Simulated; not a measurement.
## Simulated STM of Pd(310)

What would an STM show on Pd(310) at several biases?

Method: plane-wave DFT, PBE, built-in PAW, in the first sound run; inputs show where later runs differ.

Most raw output is cut from this account.

### Step 1. The structure

The cell holds 15 atoms: 15 Pd. Cell: a = 3.890 Å, b = 6.151 Å, c = 25.611 Å, α = 90.0°, β = 90.0°, γ = 90.0°. Vacuum lies along c.

### Step 2. Relaxing the slab

The structure is relaxed first, because levels and dipoles at a surface follow the positions of the outer atoms.

The input, input.yaml:

```yaml
crystal:
  lattice:
    - [3.89, 0.0, 0.0]
    - [0.0, 6.15063005, 0.0]
    - [0.0, 0.0, 25.6108820686]
  atoms:
    - { symbol: Pd, position: [0.5, 0.9, 0.3318901699] }
    - { symbol: Pd, position: [0.0, 0.2, 0.3559058599] }
    - { symbol: Pd, position: [0.5, 0.5, 0.3799215499] }
    - { symbol: Pd, position: [0.0, 0.8, 0.4039372399] }
    - { symbol: Pd, position: [0.5, 0.1, 0.4279529299] }
    - { symbol: Pd, position: [0.0, 0.4, 0.45196862] }
    - { symbol: Pd, position: [0.5, 0.7, 0.47598431] }
    - { symbol: Pd, position: [0.0, 0.0, 0.5] }
    - { symbol: Pd, position: [0.5, 0.3, 0.52401569] }
    - { symbol: Pd, position: [0.0, 0.6, 0.54803138] }
    - { symbol: Pd, position: [0.5, 0.9, 0.5720470701] }
    - { symbol: Pd, position: [0.0, 0.2, 0.5960627601] }
    - { symbol: Pd, position: [0.5, 0.5, 0.6200784501] }
    - { symbol: Pd, position: [0.0, 0.8, 0.6440941401] }
    - { symbol: Pd, position: [0.5, 0.1, 0.6681098301] }
kpoints:
  mp_grid: { grid: [7, 5, 1] }
hamiltonian:
  xc: pbe
scf:
  occupations: { method: fermi_dirac, width: 0.1 }
  convergence: { dr2_threshold: 1.0e-08 }
efield:
  axis: 3
  dipole_correction: true
  ramp_position: 0.97
  ramp_width: 0.06
relax:
  f_tol: 0.015
  max_steps: 90
  constraints: [{ sites: [0, 1, 2, 3, 4] }]
output:
  write_potential: true
  write_density: true
  volumetric_format: npy
```

Launch:

```sh
$ dft run input.yaml --threads 4 --pin off --max-ram 6144MiB --backend cpu --events-out ev --progress --plain --runs-dir out
```

The job ended after 4 min (4 threads of Arm Neoverse V1, shared host; peak memory 2.3 GiB).

Step by step:

```csv
step,energy less that of the first step (eV),largest force component (eV/Å)
1,0.0000,0.5092
2,-0.1163,0.1103
3,-0.1204,0.0180
4,-0.1206,0.0120
```

Forces are held to the 2 operations that the run works with; a distortion that breaks them can't arise in this run.

The atoms that moved most (Å):

```csv
atom,dx,dy,dz,length
Pd13,0.000,-0.003,0.226,0.226
Pd12,0.000,0.020,0.196,0.197
Pd14,0.000,-0.048,0.145,0.153
Pd15,0.000,-0.092,0.089,0.128
Pd10,0.000,-0.034,0.114,0.119
Pd9,0.000,-0.019,0.111,0.113
Pd11,0.000,-0.035,0.104,0.110
Pd8,0.000,0.000,0.080,0.080
```

This step gave:

- energy at zero smearing: -104587.7816 eV
- work function, upper face: 4.864 eV
- work function, lower face: 4.813 eV
- dipole along the normal: -0.006698 e·Å
- step between the vacuum levels: 0.05065 eV

The relaxation took 4 steps and lowered the energy by 0.12 eV; the largest force on the free atoms ends at 0.012 eV/Å.

The work function of the upper face is 4.86 eV.

### Step 3. Images and spectra

This step: plane-wave DFT, PBE, built-in PAW; Tersoff-Hamann images.

In the Tersoff-Hamann model the current follows the density of the states between the Fermi level and the bias, at the tip's place. That density is a faint tail, so the mesh is dense, empty bands are added and converged tightly, and narrow windows give the spectrum.

The input, input.yaml:

```yaml
crystal:
  lattice:
    - [3.89, 0.0, 0.0]
    - [0.0, 6.15063005, 0.0]
    - [0.0, 0.0, 25.6108820686]
  atoms:
    - { symbol: Pd, position: [0.5, 0.9, 0.3318901699] }
    - { symbol: Pd, position: [0.0, 0.2, 0.3559058599] }
    - { symbol: Pd, position: [0.5, 0.5, 0.3799215499] }
    - { symbol: Pd, position: [0.0, 0.8, 0.4039372399] }
    - { symbol: Pd, position: [0.5, 0.1, 0.4279529299] }
    - { symbol: Pd, position: [0.0, 0.4010474219, 0.4537329418] }
    - { symbol: Pd, position: [0.5, 0.7007038269, 0.4782273544] }
    - { symbol: Pd, position: [0.0, 1.45521e-05, 0.5031301236] }
    - { symbol: Pd, position: [0.5, 0.2969380146, 0.5283608044] }
    - { symbol: Pd, position: [0.0, 0.5944530645, 0.5524986272] }
    - { symbol: Pd, position: [0.5, 0.8942321983, 0.5760999756] }
    - { symbol: Pd, position: [0.0, 0.2033201963, 0.60373235] }
    - { symbol: Pd, position: [0.5, 0.4994720782, 0.6288918892] }
    - { symbol: Pd, position: [0.0, 0.7921980656, 0.649770822] }
    - { symbol: Pd, position: [0.5, 0.0849855511, 0.6715667275] }
kpoints:
  mp_grid: { grid: [16, 10, 1] }
hamiltonian:
  xc: pbe
scf:
  occupations: { method: fermi_dirac, width: 0.05 }
  convergence: { dr2_threshold: 1.0e-09 }
  n_extra_bands: 30
efield:
  axis: 3
  dipole_correction: true
  ramp_position: 0.97
  ramp_width: 0.06
output:
  band_densities:
    - { e_range: [-0.2, 0] }
    - { e_range: [-0.7, 0] }
    - { e_range: [-1.5, 0] }
    - { e_range: [0, 0.2] }
    - { e_range: [0, 0.7] }
    - { e_range: [0, 1.5] }
    - { e_range: [-2.0, -1.8] }
    - { e_range: [-1.8, -1.6] }
    - { e_range: [-1.6, -1.4] }
    - { e_range: [-1.4, -1.2] }
    - { e_range: [-1.2, -1.0] }
    - { e_range: [-1.0, -0.8] }
    - { e_range: [-0.8, -0.6] }
    - { e_range: [-0.6, -0.4] }
    - { e_range: [-0.4, -0.2] }
    - { e_range: [0.2, 0.4] }
    - { e_range: [0.4, 0.6] }
    - { e_range: [0.6, 0.8] }
    - { e_range: [0.8, 1.0] }
    - { e_range: [1.0, 1.2] }
    - { e_range: [1.2, 1.4] }
    - { e_range: [1.4, 1.6] }
    - { e_range: [1.6, 1.8] }
    - { e_range: [1.8, 2.0] }
  band_residual_tolerance: 0.0001
  dos: { projected: true, e_range: [-5, 4] }
  write_potential: true
  write_density: true
  volumetric_format: npy
```

It took 5.7 min on 4 threads; peak memory 4.3 GiB.

Numbers from this step:

| Item | Value |
| --- | --- |
| energy at zero smearing | -104587.7507 eV |
| work function, upper face | 4.873 eV |
| work function, lower face | 4.822 eV |
| dipole along the normal | -0.006612 e·Å |
| decay constant at -0.2 V | 1.242 Å⁻¹ |
| decay constant at -0.7 V | 1.252 Å⁻¹ |
| decay constant at -1.5 V | 1.276 Å⁻¹ |
| decay constant at +0.2 V | 1.213 Å⁻¹ |
| decay constant at +0.7 V | 1.121 Å⁻¹ |
| decay constant at +1.5 V | 1.067 Å⁻¹ |
| step between the vacuum levels | 0.05001 eV |

Tip height over the top atom over a1 and a2. Constant current at the density 4.148e-06 e/Å^3, sample bias +0.7 V.

Ten even steps from '_' (4.24 Å) to '@' (4.69 Å):
```
%%%%%%%%%%%%%%@@@@@@@@@@@@@@@@@@@@@@@@@@@@%%%%%%%%%%%%
%%%%%%%%%%%%%%%%%%%%%%@@@@@@@@@@@@%%%%%%%%%%%%%%%%%%%%
################%%%%%%%%%%%%%%%%%%%%%%%%##############
**************############################************
++++++++++++++++************************++++++++++++++
======================================================
------------------------------------------------------
::::::::::::::::::::::::::::::::::::::::::::::::::::::
......................................................
______________________________________________________
______________________________________________________
______________________________________________________
____________................................__________
..........::::::::::::::::::::::::::::::::::::........
::::::--------------================--------------::::
==============++++++++++++++++++++++++++++============
++++++++++++**************####**************++++++++++
**********##############%%%%%%%%##############********
############%%%%%%%%%%%%%%%%%%%%%%%%%%%%%%%%##########
%%%%%%%%%%%%%%%%@@@@@@@@@@@@@@@@@@@@@@@@%%%%%%%%%%%%%%
%%%%%%%%%%%%@@@@@@@@@@@@@@@@@@@@@@@@@@@@@@@@%%%%%%%%%%
%%%%%%%%%%@@@@@@@@@@@@@@@@@@@@@@@@@@@@@@@@@@@@%%%%%%%%
%%%%%%%%%%%%@@@@@@@@@@@@@@@@@@@@@@@@@@@@@@@@%%%%%%%%%%
```
Columns: a1 from 0 to 0.963; rows upwards: a2 from 0 to 0.978.

Tip height over the top atom over a1 and a2. Constant current at the density 6.487e-07 e/Å^3, sample bias -0.2 V.

Ten even steps from '0' (4.16 Å) to '9' (4.75 Å):
```
667777788888888888888777776
666666777778888887777766666
555556666667777776666665555
444455555555566555555555444
333444444444444444444444433
223333333333333333333333332
222222222222222222222222222
111111111111111111111111111
000000000000000000000000000
000000000000000000000000000
000000000001111110000000000
000000111111222211111100000
111111222233333333222211111
222223334444444444443332222
333344455556666665555444333
444455566677777777666555444
555566677788888888777666555
666677788889999998888777666
667777888999999999988877776
777778889999999999998887777
777788889999999999998888777
777778889999999999998887777
777777888899999999888877777
```
Columns: a1 from 0 to 0.963; rows upwards: a2 from 0 to 0.978.

Tip height over the top atom over a1 and a2. Constant current at the density 2.601e-06 e/Å^3, sample bias -0.7 V.

Ten even steps from '0' (4.22 Å) to '9' (4.70 Å):
```
888888889999999999998888888
777788888888888888888888777
777777777788888888777777777
666666666677777777666666666
555555555555555555555555555
444444444444444444444444444
333333333333333333333333333
222222222222222222222222222
111111111111111111111111111
000000000000000000000000000
000000000000000000000000000
000000000001111110000000000
000000111111222211111100000
111112222233333333222221111
222233334444444444443333222
333444455556666665555444433
455555666677777777666655555
666666777788888888777766666
677777788889999998888777777
777788889999999999998888777
888888899999999999999888888
888888999999999999999988888
888888899999999999999888888
```
Columns: a1 from 0 to 0.963; rows upwards: a2 from 0 to 0.978.

Tip height over the top atom over a1 and a2. Constant current at the density 3.815e-06 e/Å^3, sample bias -1.5 V.

Ten even steps from '0' (4.24 Å) to '9' (4.68 Å):
```
888888899999999999999888888
777888888899999999888888877
777777778888888888887777777
666667777777777777777776666
555566666666666666666666555
444455555555555555555555444
333333333333333333333333333
222222222222222222222222222
111111111111111111111111111
000000000111111111100000000
000000000000000000000000000
000000000001111110000000000
000000111111111111111100000
111111122222233222222111111
222222333344444444333322222
333334444555555555544443333
444455556666666666665555444
555666677777777777777666655
666677778888888888887777666
777778888999999999988887777
778888899999999999999888887
888888999999999999999988888
888888899999999999999888888
```
Columns: a1 from 0 to 0.963; rows upwards: a2 from 0 to 0.978.

Density over a1 and a2. Constant height 4.5 Å over the top atom, sample bias -0.7 V.

Ten even steps from '_' (1.36 × 1e-6 e/Å³) to '@' (4.41 × 1e-6 e/Å³):
```
********########%%%%%%%%@@@@@@@@%%%%%%%%########******
************############%%%%%%%%############**********
++++++++++++********************************++++++++++
============++++++++++++++++++++++++++++++++==========
--------------============================------------
::::::::::::::::::::::------------::::::::::::::::::::
::::::::::::::::::::::::........::::::::::::::::::::::
......................................................
______________________________________________________
______________________________________________________
______________________________________________________
______________________________________________________
______________________............____________________
__________....................................________
............::::::::::::--------::::::::::::..........
::::::::::::--------================--------::::::::::
----------========++++++++++++++++++++========--------
==========++++++******############******++++++========
++++++++++******####%%%%%%%%%%%%%%%%####******++++++++
**********######%%%%%%@@@@@@@@@@@@%%%%%%######********
******######%%%%%%@@@@@@@@@@@@@@@@@@@@%%%%%%######****
****########%%%%%%@@@@@@@@@@@@@@@@@@@@%%%%%%########**
******########%%%%%%@@@@@@@@@@@@@@@@%%%%%%########****
```
Columns: a1 from 0 to 0.963; rows upwards: a2 from 0 to 0.978.

The local density of states 4 A over the top atom by energy, zero at the Fermi level; values in e/(Å³ eV):

```csv
energy (eV),mean over the cell,over Pd (atom 15)
-1.90,1.4e-6,2.0e-6
-1.70,2.0e-6,4.1e-6
-1.50,3.0e-6,3.8e-6
-1.30,4.2e-6,6.2e-6
-1.10,5.4e-6,8.6e-6
-0.90,7.1e-6,1.1e-5
-0.70,1.3e-5,2.5e-5
-0.50,1.4e-5,2.3e-5
-0.30,1.2e-5,2.1e-5
-0.10,1.1e-5,2.4e-5
0.10,1.3e-5,2.7e-5
0.30,9.8e-6,1.7e-5
0.50,2.1e-5,3.3e-5
0.70,3.6e-5,5.3e-5
0.90,2.9e-5,4.4e-5
1.10,4.6e-5,7.5e-5
1.30,2.8e-5,5.1e-5
1.50,4.2e-5,7.2e-5
1.70,4.0e-5,7.1e-5
1.90,2.7e-5,4.0e-5
```

States from -1.5 to 0 eV. The planar mean of the window's density by height over the top atom:

```
height over the top atom (Å)  planar mean of the window's density (e/Å³)
                        1.50                                     0.00838
                        1.75                                     0.00437
                        2.00                                     0.00227
                        2.25                                     0.00119
                        2.50                                      6.3e-4
                        2.75                                      3.3e-4
                        3.00                                      1.8e-4
                        3.25                                      9.3e-5
                        3.50                                      4.9e-5
                        3.75                                      2.6e-5
                        4.00                                      1.4e-5
                        4.25                                      7.2e-6
                        4.50                                      3.8e-6
                        4.75                                      2.0e-6
                        5.00                                      1.1e-6
                        5.25                                      5.6e-7
                        5.50                                      3.0e-7
                        5.75                                      1.6e-7
                        6.00                                      8.4e-8
                        6.25                                      4.5e-8
                        6.50                                      2.4e-8
                        6.75                                      1.3e-8
```

Projected DOS per atom over height of the atomic layer and energy from the Fermi level. Layers: Pd Pd Pd Pd Pd Pd Pd Pd Pd Pd Pd Pd Pd Pd Pd from below.

Ten even steps from '_' (0.01 states/eV) to '@' (3.32 states/eV), each cell a mean:
```
______________________________
______________________________
______________________________
______________________________
______________________________
______________________________
______________________________
______________________________
______________________________
====++==++++++++++++++========
@@%%####**##++**++##**######%%
@@%%****++==========++****##@@
@@##**++==++******++==++##%%@@
%%****==++==========++==****##
######++++++++==++++++++##**##
##**##++**####%%##**++++****##
++**++**==++++****++++**++****
--++****++++++==++++++##++**==
::====++++==========++++====::
..--==##%%**++==++**%%##====::
__..::==****####******==::....
____....::----------::..______
```
Columns: height of the atomic layer (Å) from 8.5 to 17.2 (not evenly spaced); rows upwards: energy from the Fermi level (eV) from -4.97 to 3.92.

Band density in the cb plane at fractional x = 0.500, with atoms of Pd within 0.2 Å of it.

Values in Å⁻³, 9 rows by 16 columns, each cell a mean:
```
0.00 0.05 0.28 0.04 0.02 0.02 0.00 0.01 0.25 0.14 0.02 0.04 0.00 0.00 0.00 0.00
0.00 0.06 0.19 0.01 0.00 0.03 0.09 0.02 0.20 0.06 0.00 0.00 0.00 0.00 0.00 0.00
0.00 0.01 0.01 0.01 0.00 0.13 0.28 0.02 0.01 0.01 0.01 0.00 0.00 0.00 0.00 0.00
0.00 0.00 0.01 0.17 0.04 0.05 0.10 0.01 0.00 0.10 0.12 0.01 0.00 0.00 0.00 0.00
0.00 0.00 0.02 0.27 0.10 0.00 0.01 0.02 0.00 0.15 0.24 0.01 0.00 0.00 0.00 0.00
0.00 0.00 0.01 0.08 0.04 0.00 0.03 0.20 0.04 0.04 0.09 0.00 0.00 0.00 0.00 0.00
0.00 0.00 0.00 0.00 0.02 0.02 0.04 0.29 0.06 0.00 0.01 0.02 0.01 0.00 0.00 0.00
0.00 0.00 0.00 0.00 0.17 0.18 0.01 0.05 0.01 0.00 0.07 0.21 0.02 0.00 0.00 0.00
0.00 0.01 0.07 0.01 0.20 0.13 0.00 0.00 0.05 0.02 0.12 0.21 0.02 0.00 0.00 0.00
```
Columns run along c (16.0 Å, from fractional 0.24 to 0.87 of the cell), rows up along b (6.2 Å). Atoms in or near the plane, at fractional coordinates: Pd at (0.33, 0.90), Pd at (0.38, 0.50), Pd at (0.43, 0.10), Pd at (0.48, 0.70), Pd at (0.53, 0.30), Pd at (0.58, 0.89), Pd at (0.63, 0.50), Pd at (0.67, 0.08).

Band density in the cb plane at fractional x = 0.500, with atoms of Pd within 0.2 Å of it.

Ten steps, logarithmic in the rise over the least value, from '0' (0.0 Å⁻³) to '9' (1.4 Å⁻³), each cell a mean:
```
00246899841245421000147887412566532100000000
00247999851011112221147998521123321000000000
00236888741000246653137887410011110000000000
00124565420001368875224654210000000000000000
00012322122101478985211222222111000000000000
00001112356421368875200012465431100000000000
00000124688751246653100024788742100000000000
00000135899862012221110026899853100000000000
00000135789852000123442126899753100000000000
00000123577631000146775213677532100000000000
00000012234321100268887411343211110000000000
00000001111234421268887410011233321000000000
00000000002467752246775210013676642100000000
00011111013689873123442100025898853100000000
00113333212689873101111232126999853100000000
00135677521578752000024665215888752100000000
```
Columns run along c (16.0 Å, from fractional 0.24 to 0.87 of the cell), rows up along b (6.2 Å). Atoms in or near the plane, at fractional coordinates: Pd at (0.33, 0.90), Pd at (0.38, 0.50), Pd at (0.43, 0.10), Pd at (0.48, 0.70), Pd at (0.53, 0.30), Pd at (0.58, 0.89), Pd at (0.63, 0.50), Pd at (0.67, 0.08).

Band density in the cb plane at fractional x = 0.500, with atoms of Pd within 0.2 Å of it.

Ten steps, logarithmic in the rise over the least value, from '0' (0.0 Å⁻³) to '9' (2.7 Å⁻³), each cell a mean:
```
00246999741245421100147887423566532100000000
00247999852112122321248998521233221000000000
00136898741001246653236887520111110000000000
00124666421001478875224664311111000000000000
00012333222211478986212332222211000000000000
00001122356521368875200112466431100000000000
00000124688752246653100025788742100000000000
00000135899963123322211136899853100000000000
00000135799852001123543126898753100000000000
00000124677531000246775224677532100000000000
00000012344321111368987411343222210000000000
00000011112234421368987410111344321000000000
00000111012467742247875310014677632000000000
00001111113688863124542110026899852100000000
00012343213689874111112232126999853100000000
00135677532478753100124665225898853100000000
```
Columns run along c (16.0 Å, from fractional 0.24 to 0.87 of the cell), rows up along b (6.2 Å). Atoms in or near the plane, at fractional coordinates: Pd at (0.33, 0.90), Pd at (0.38, 0.50), Pd at (0.43, 0.10), Pd at (0.48, 0.70), Pd at (0.53, 0.30), Pd at (0.58, 0.89), Pd at (0.63, 0.50), Pd at (0.67, 0.08).

By hand: a state at energy E under a flat barrier decays with κ = 0.512 √(barrier in eV) Å⁻¹. For the window at +0.2 V the mean barrier is 4.87 − (+0.10) = 4.77 eV, so κ = 1.12 Å⁻¹ for states at the zone centre; the fit gives 1.21 Å⁻¹. It is larger, as for states with momentum along the surface, which decay faster.

Over the biases and setpoints the corrugation runs from 0.44 to 1.0 Å.

[end of part 1 of 2]

[Logs are printed without paths, hosts, clocks, repeated set-up lines and the standing remarks that a program may print on its own settings, such as how far it seeks lower states.]

[Hosts, paths, dates, database ids (printed as entryN), source tags and the programs' standing remarks are cut or masked in the printed files.]
